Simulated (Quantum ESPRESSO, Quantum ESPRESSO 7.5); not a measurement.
# 1T-NiCl2, 1 layer: vacuum convergence

Wanted: the cheapest sound input for 1T-NiCl2, 1 layer, from a series that sets result against time.

Method: plane-wave DFT, PBE, SG15 norm-conserving pseudopotentials, in Quantum ESPRESSO 7.5.

## Step 1: The structure

The cell holds 3 atoms: 2 Cl and 1 Ni. Its edges and angles: a = 3.500 Å, b = 3.500 Å, c = 25.829 Å, α = 90.0°, β = 90.0°, γ = 120.0°. It derives from NiCl2. Vacuum lies along c.

Coordinates:

```cif
data_structure
_symmetry_space_group_name_H-M 'P 1'
_symmetry_Int_Tables_number 1
_cell_length_a 3.5000
_cell_length_b 3.5000
_cell_length_c 25.8289
_cell_angle_alpha 90.000
_cell_angle_beta 90.000
_cell_angle_gamma 120.000
_cell_volume 274.01
loop_
_atom_site_label
_atom_site_type_symbol
_atom_site_fract_x
_atom_site_fract_y
_atom_site_fract_z
_atom_site_occupancy
Cl1 Cl 0.66667 0.33333 0.46460 1
Ni2 Ni 0.00000 0.00000 0.50000 1
Cl3 Cl 0.33333 0.66667 0.53540 1
```

## Step 2: SCF with pw.x: 24 Å of vacuum

The first run is the reference of the series.

c0.in reads:

```
&control
  prefix = 'c0'
  outdir = './out'
  pseudo_dir = './pseudo'
  calculation = 'scf'
  tprnfor = .true.
/
&system
  ibrav = 0
  nat = 3
  ntyp = 2
  ecutwfc = 60
  ecutrho = 240
  occupations = 'smearing'
  smearing = 'fd'
  degauss = 0.004
  nspin = 2
  starting_magnetization(2) = 0.33
/
&electrons
  conv_thr = 1e-07
  mixing_beta = 0.4
  electron_maxstep = 120
  mixing_mode = 'local-TF'
/
ATOMIC_SPECIES
  Cl  35.4500  Cl_ONCV_PBE-1.2.upf
  Ni  58.6934  Ni_ONCV_PBE-1.2.upf
CELL_PARAMETERS angstrom
  3.50000000000000 0.00000000000000 0.00000000000000
  -1.75000000000000 3.03108891324554 0.00000000000000
  0.00000000000000 0.00000000000000 25.82886923170211
ATOMIC_POSITIONS crystal
  Cl  0.666666666667 0.333333333333 0.464596413120
  Ni  0.000000000000 0.000000000000 0.500000000000
  Cl  0.333333333333 0.666666666667 0.535403586880
K_POINTS automatic
  12 12 1 0 0 0
```

Run with:

```sh
OMP_NUM_THREADS=1 mpirun -n 4 pw.x -nk 4 -in c0.in > c0.out
```

Log:

```text
Program PWSCF v.7.5 starts
[citation notice left out]

     Parallel version (MPI & OpenMP), running on       4 processor cores
     Number of MPI processes:                 4
     Threads/MPI process:                     1

     MPI processes distributed on     1 nodes
[...]
Current dimensions of program PWSCF are:
     Max number of different atomic species (ntypx) = 10
     Max number of k-points (npk) =  40000
     Max angular momentum in pseudopotentials (lmaxx) =  4
     Message from routine setup:
     using ibrav=0 with symmetry is DISCOURAGED, use correct ibrav instead

     K-points division:     npool     =       4
     Subspace diagonalization in iterative solution of the eigenvalue problem:
     a serial algorithm will be used

     G-vector sticks info
     --------------------
     sticks:   dense  smooth     PW     G-vecs:    dense   smooth      PW
     Sum         733     733    211               116173   116173   18413

     Using Slab Decomposition

     bravais-lattice index     =            0
     lattice parameter (alat)  =       6.6140  a.u.
     unit-cell volume          =    1849.1354 (a.u.)^3
     number of atoms/cell      =            3
     number of atomic types    =            2
     number of electrons       =        32.00
     number of Kohn-Sham states=           20
     kinetic-energy cutoff     =      60.0000  Ry
     charge density cutoff     =     240.0000  Ry
     scf convergence threshold =      1.0E-07
     mixing beta               =       0.4000
     number of iterations used =            8  local-TF  mixing
     Exchange-correlation= PBE
                           (   1   4   3   4   0   0   0)

     celldm(1)=   6.614041  celldm(2)=   0.000000  celldm(3)=   0.000000
     celldm(4)=   0.000000  celldm(5)=   0.000000  celldm(6)=   0.000000

     crystal axes: (cart. coord. in units of alat)
               a(1) = (   1.000000   0.000000   0.000000 )
               a(2) = (  -0.500000   0.866025   0.000000 )
               a(3) = (   0.000000   0.000000   7.379677 )

     reciprocal axes: (cart. coord. in units 2 pi/alat)
               b(1) = (  1.000000  0.577350 -0.000000 )
               b(2) = (  0.000000  1.154701  0.000000 )
               b(3) = (  0.000000 -0.000000  0.135507 )

     PseudoPot. # 1 for Cl read from file:
     ./pseudo/Cl_ONCV_PBE-1.2.upf
     Pseudo is Norm-conserving, Zval =  7.0
     Generated using ONCVPSP code by D. R. Hamann
     Using radial grid of  602 points,  4 beta functions with:
                l(1) =   0
                l(2) =   0
                l(3) =   1
                l(4) =   1

     PseudoPot. # 2 for Ni read from file:
     ./pseudo/Ni_ONCV_PBE-1.2.upf
     Pseudo is Norm-conserving, Zval = 18.0
     Generated using ONCVPSP code by D. R. Hamann
     Using radial grid of  602 points,  6 beta functions with:
                l(1) =   0
                l(2) =   0
                l(3) =   1
                l(4) =   1
                l(5) =   2
                l(6) =   2

     atomic species   valence    mass     pseudopotential
     Cl                7.00    35.45000     Cl( 1.00)
     Ni               18.00    58.69340     Ni( 1.00)

     Starting magnetic structure
     atomic species   magnetization
     Cl              0.000
     Ni              0.330

     12 Sym. Ops., with inversion, found

   Cartesian axes

     site n.     atom                  positions (alat units)
         1        Cl     tau(   1) = (   0.5000000   0.2886751   3.4285714  )
         2        Ni     tau(   2) = (   0.0000000   0.0000000   3.6898385  )
         3        Cl     tau(   3) = (  -0.0000000   0.5773503   3.9511055  )

     number of k points=    19  Fermi-Dirac smearing, width (Ry)=  0.0040
                       cart. coord. in units 2pi/alat
        k(    1) = (   0.0000000   0.0000000   0.0000000), wk =   0.0069444
        k(    2) = (   0.0000000   0.0962250   0.0000000), wk =   0.0416667
        k(    3) = (   0.0000000   0.1924501   0.0000000), wk =   0.0416667
        k(    4) = (   0.0000000   0.2886751   0.0000000), wk =   0.0416667
        k(    5) = (   0.0000000   0.3849002   0.0000000), wk =   0.0416667
        k(    6) = (   0.0000000   0.4811252   0.0000000), wk =   0.0416667
        k(    7) = (   0.0000000  -0.5773503   0.0000000), wk =   0.0208333
        k(    8) = (   0.0833333   0.1443376   0.0000000), wk =   0.0416667
        k(    9) = (   0.0833333   0.2405626   0.0000000), wk =   0.0833333
        k(   10) = (   0.0833333   0.3367877   0.0000000), wk =   0.0833333
[...]
k(   19) = (   0.3333333   0.5773503   0.0000000), wk =   0.0138889

     Dense  grid:   116173 G-vectors     FFT dimensions: (  36,  36, 243)

     Estimated max dynamical RAM per process >     229.94 MB

     Estimated total dynamical RAM >     749.60 MB
     Generating pointlists ...
     new r_m :   0.2614 (alat units)  1.7290 (a.u.) for type    1
     new r_m :   0.2614 (alat units)  1.7290 (a.u.) for type    2

     Initial potential from superposition of free atoms

     starting charge      31.9592, renormalised to      32.0000

     negative rho (up, down):  6.453E-05 4.308E-05
     Starting wfcs are random

     total cpu time spent up to now is        1.6 secs

     per-process dynamical memory:   137.9 Mb

     Self-consistent Calculation

     iteration #  1     ecut=    60.00 Ry     beta= 0.40
     Davidson diagonalization with overlap
     ethr =  1.00E-02,  avg # of iterations = 13.4

     negative rho (up, down):  1.132E-04 2.424E-05

     total cpu time spent up to now is       15.5 secs

     total energy              =    -368.54192275 Ry
     estimated scf accuracy    <       0.49223879 Ry

     total magnetization       =     2.00 Bohr mag/cell
     absolute magnetization    =     2.09 Bohr mag/cell

     iteration #  2     ecut=    60.00 Ry     beta= 0.40
[...]
negative rho (up, down):  4.164E-05 2.430E-05

[...]
total energy              =    -368.68703792 Ry
     estimated scf accuracy    <       0.23087178 Ry

     total magnetization       =     2.00 Bohr mag/cell
     absolute magnetization    =     2.05 Bohr mag/cell

     iteration #  3     ecut=    60.00 Ry     beta= 0.40
[...]
negative rho (up, down):  1.086E-06 1.060E-06

[...]
total energy              =    -368.70204978 Ry
     estimated scf accuracy    <       0.02588331 Ry

     total magnetization       =     2.00 Bohr mag/cell
     absolute magnetization    =     2.05 Bohr mag/cell

     iteration #  4     ecut=    60.00 Ry     beta= 0.40
[...]
total energy              =    -368.70460044 Ry
     estimated scf accuracy    <       0.00179183 Ry

     total magnetization       =     2.00 Bohr mag/cell
     absolute magnetization    =     2.04 Bohr mag/cell

     iteration #  5     ecut=    60.00 Ry     beta= 0.40
[...]
total energy              =    -368.70508559 Ry
     estimated scf accuracy    <       0.00047033 Ry

     total magnetization       =     2.00 Bohr mag/cell
     absolute magnetization    =     2.04 Bohr mag/cell

     iteration #  6     ecut=    60.00 Ry     beta= 0.40
[...]
total energy              =    -368.70503360 Ry
     estimated scf accuracy    <       0.00025098 Ry

     total magnetization       =     2.00 Bohr mag/cell
     absolute magnetization    =     2.04 Bohr mag/cell

     iteration #  7     ecut=    60.00 Ry     beta= 0.40
[...]
total energy              =    -368.70503722 Ry
     estimated scf accuracy    <       0.00012081 Ry

     total magnetization       =     2.00 Bohr mag/cell
     absolute magnetization    =     2.04 Bohr mag/cell

     iteration #  8     ecut=    60.00 Ry     beta= 0.40
[...]
negative rho (up, down):  7.054E-05 8.793E-05

[...]
total energy              =    -368.70503718 Ry
     estimated scf accuracy    <       0.00006841 Ry

     total magnetization       =     2.00 Bohr mag/cell
     absolute magnetization    =     2.04 Bohr mag/cell

     iteration #  9     ecut=    60.00 Ry     beta= 0.40
[...]
negative rho (up, down):  6.206E-04 6.335E-04

[...]
total energy              =    -368.70504716 Ry
     estimated scf accuracy    <       0.00004585 Ry

     total magnetization       =     2.00 Bohr mag/cell
     absolute magnetization    =     2.04 Bohr mag/cell

     iteration # 10     ecut=    60.00 Ry     beta= 0.40
[...]
negative rho (up, down):  6.646E-04 6.688E-04

[...]
total energy              =    -368.70504883 Ry
     estimated scf accuracy    <       0.00006238 Ry

     total magnetization       =     2.00 Bohr mag/cell
     absolute magnetization    =     2.04 Bohr mag/cell

     iteration # 11     ecut=    60.00 Ry     beta= 0.40
[...]
negative rho (up, down):  5.567E-04 5.612E-04

[...]
total energy              =    -368.70506044 Ry
     estimated scf accuracy    <       0.00000686 Ry

     total magnetization       =     2.00 Bohr mag/cell
     absolute magnetization    =     2.04 Bohr mag/cell

     iteration # 12     ecut=    60.00 Ry     beta= 0.40
[...]
negative rho (up, down):  4.911E-05 4.944E-05

[...]
total energy              =    -368.70506064 Ry
     estimated scf accuracy    <       0.00000410 Ry

     total magnetization       =     2.00 Bohr mag/cell
     absolute magnetization    =     2.04 Bohr mag/cell

     iteration # 13     ecut=    60.00 Ry     beta= 0.40
[...]
negative rho (up, down):  2.705E-05 2.725E-05

[...]
total energy              =    -368.70506126 Ry
     estimated scf accuracy    <       0.00000011 Ry

     total magnetization       =     2.00 Bohr mag/cell
     absolute magnetization    =     2.04 Bohr mag/cell

     iteration # 14     ecut=    60.00 Ry     beta= 0.40
[...]
negative rho (up, down):  7.151E-06 7.316E-06

[...]
total energy              =    -368.70506143 Ry
     estimated scf accuracy    <       0.00000010 Ry

     total magnetization       =     2.00 Bohr mag/cell
     absolute magnetization    =     2.04 Bohr mag/cell

     iteration # 15     ecut=    60.00 Ry     beta= 0.40
[...]
Magnetic moment per site  (integrated on atomic sphere of radius R)
     atom   1 (R=0.261)  charge=  4.8089  magn=  0.2513
     atom   2 (R=0.261)  charge= 16.1073  magn=  1.3307
     atom   3 (R=0.261)  charge=  4.8089  magn=  0.2513

[...]
End of self-consistent calculation

 ------ SPIN UP ------------

          k = 0.0000 0.0000 0.0000 ( 14491 PWs)   bands (ev):

  -107.2552 -68.0252 -68.0252 -67.4908 -21.0451 -18.2577  -9.5735  -9.5735
    -8.8184  -5.8808  -5.8808  -5.7639  -5.7639  -5.6526  -4.4625  -3.2677
    -3.2677   1.5759   2.1398   2.5807

          k = 0.0000 0.0962 0.0000 ( 14468 PWs)   bands (ev):

  -107.2552 -68.0254 -68.0253 -67.4908 -20.9788 -18.2759  -9.6144  -9.5373
    -8.7922  -6.4478  -6.2731  -5.7098  -5.4565  -5.3258  -4.4597  -3.4157
    -3.2973   1.7776   2.2434   2.7026

          k = 0.0000 0.1925 0.0000 ( 14468 PWs)   bands (ev):

  -107.2552 -68.0260 -68.0254 -67.4907 -20.7866 -18.3335  -9.7147  -9.4302
    -8.7723  -7.1788  -6.7418  -5.6839  -5.2647  -4.9405  -4.5680  -3.7734
    -3.3265   2.2518   2.5193   3.0611

          k = 0.0000 0.2887 0.0000 ( 14502 PWs)   bands (ev):

  -107.2551 -68.0268 -68.0256 -67.4906 -20.4891 -18.4386  -9.8767  -9.2561
    -8.9414  -7.5646  -7.2014  -5.7038  -5.2772  -4.8883  -4.6514  -4.0514
    -3.2715   2.5571   3.0140   3.0784

          k = 0.0000 0.3849 0.0000 ( 14546 PWs)   bands (ev):

  -107.2551 -68.0276 -68.0258 -67.4905 -20.1241 -18.5996 -10.2107  -9.1317
    -9.0214  -7.6345  -7.5115  -5.8373  -5.4119  -5.2095  -4.8097  -3.9129
    -3.1563   2.4186   3.4047   3.7628

          k = 0.0000 0.4811 0.0000 ( 14542 PWs)   bands (ev):

  -107.2551 -68.0282 -68.0260 -67.4905 -19.7570 -18.8086 -10.5940  -9.1088
    -8.7343  -8.0357  -7.4118  -5.9610  -5.5449  -5.3309  -5.1776  -3.6928
    -3.0562   2.3156   3.7477   4.6255

[...]
the Fermi energy is    -2.7771 ev

!    total energy              =    -368.70506143 Ry
     estimated scf accuracy    <          9.4E-09 Ry
     smearing contrib. (-TS)   =      -0.00003678 Ry
     internal energy E=F+TS    =    -368.70502465 Ry

     The total energy is F=E-TS. E is the sum of the following terms:
     one-electron contribution =   -2432.74020514 Ry
     hartree contribution      =    1213.60664117 Ry
     xc contribution           =     -42.19656129 Ry
     ewald contribution        =     892.62510061 Ry

     total magnetization       =     2.00 Bohr mag/cell
     absolute magnetization    =     2.04 Bohr mag/cell

     convergence has been achieved in  15 iterations

     Forces acting on atoms (cartesian axes, Ry/au):

     atom    1 type  1   force =     0.00000000    0.00000000   -0.17747821
     atom    2 type  2   force =     0.00000000   -0.00000000    0.00000000
     atom    3 type  1   force =     0.00000000   -0.00000000    0.17747821

     Total force =     0.250992     Total SCF correction =     0.000022

[...]
=------------------------------------------------------------------------------=
   JOB DONE.
=------------------------------------------------------------------------------=
```

It took 84 s on 4 MPI ranks of Arm Neoverse V2, shared host; peak memory 0.94 GiB.

Numbers from this step:

```
free energy             : -5016.4879 eV
energy at zero smearing : -5016.4877 eV
Fermi energy            : -2.777 eV
magnetization           : 2 μB
absolute magnetization  : 2.04 μB
site moments            : 0.2513, 1.331, 0.2513 μB
```

The program's own clock; routines nest. Time by routine:

| routine | wall time (s) | calls |
| --- | --- | --- |
| PWSCF | 83.49 | 1 |
| electrons | 81.52 | 1 |
| c_bands | 59.05 | 15 |
| cegterg | 54.29 | 150 |
| h_psi | 46.27 | 963 |
| fftw | 44.32 | 21832 |
| vloc_psi | 42.36 | 963 |
| mix_rho | 11.26 | 15 |
| sum_band | 7.81 | 15 |
| ffts | 7.45 | 1680 |
| v_of_rho | 3.03 | 16 |
| calbec | 2.03 | 1003 |
| h_psi:calbec | 1.89 | 963 |
| add_vuspsi | 1.88 | 963 |

The run needed 15 iterations to bring the estimated error under 1e-07 Ry; the largest force on any atom, held or free, is 4.56 eV/Å, so this geometry is far from relaxed and its levels are not those of the real material. The cell keeps a moment of 2.0 μB.

## Step 3: Electrostatic potential

plot_num = 11 writes the bare and Hartree potential. It leaves out exchange and correlation, which fade slowly, so it flattens close to the surface.

c0.pot.in reads:

```
&inputpp
  prefix = 'c0'
  outdir = './out'
  filplot = 'c0.pot.dat'
  plot_num = 11
/
```

Run with:

```sh
OMP_NUM_THREADS=1 mpirun -n 4 pp.x -in c0.pot.in > c0.pot.out
```

Log:

```text
[banner, memory and clock lines left out]
Program POST-PROC v.7.5 starts

          URL

     ./out/c0.save/

     IMPORTANT: XC functional enforced from input :
     Exchange-correlation= PBE
                           (   1   4   3   4   0   0   0)
     Any further DFT definition will be discarded
     Please, verify this is what you really want

     Calling punch_plot, plot_num =  11
     Writing data to file  c0.pot.dat
     Message from routine chdens:
     namelist plot not found or invalid, exiting
```

Wall time 0.77 s (4 MPI ranks); peak memory 0.09 GiB.

This step gave:

- potential in the middle of the vacuum, over the Fermi level: 5.433 eV

Electrostatic potential energy of an electron; zero at the Fermi level. The potential energy, planar mean by z:

z (Å), potential energy, planar mean (eV) and a bar from the least value:
```
        0        5.4 ##############################
        1        5.4 ##############################
        2        5.4 ##############################
        3        5.4 ##############################
        4        5.4 ##############################
        5        5.4 ##############################
        6        5.4 ##############################
        7        5.4 ##############################
        8        5.4 ##############################
        9        5.4 ##############################
       10        5.4 ##############################
       11        3.8 ############################
       12      -18.6 
       13       -7.4 ##############
       14      -14.6 #####
       15        4.5 #############################
       16        5.4 ##############################
       17        5.4 ##############################
       18        5.4 ##############################
       19        5.4 ##############################
       20        5.4 ##############################
       21        5.4 ##############################
       22        5.4 ##############################
       23        5.4 ##############################
       24        5.4 ##############################
       25        5.4 ##############################
```

Inside the slab this potential holds the local part of the pseudopotentials, which can be repulsive at the nuclei; only its value in the vacuum has a meaning of its own.

(Part 1 of 3 ends here.)

[Logs are printed without paths, hosts, clocks, repeated set-up lines and the standing remarks that a program may print on its own settings, such as how far it seeks lower states.]

[Hosts, paths, dates, database ids (printed as entryN), source tags and the programs' standing remarks are cut or masked in the printed files.]

[Maps of the electrostatic potential energy from the unnamed code leave out the sawtooth potential of an applied field or a dipole correction, so their vacuum need not be flat; planar profiles and work functions include it.]
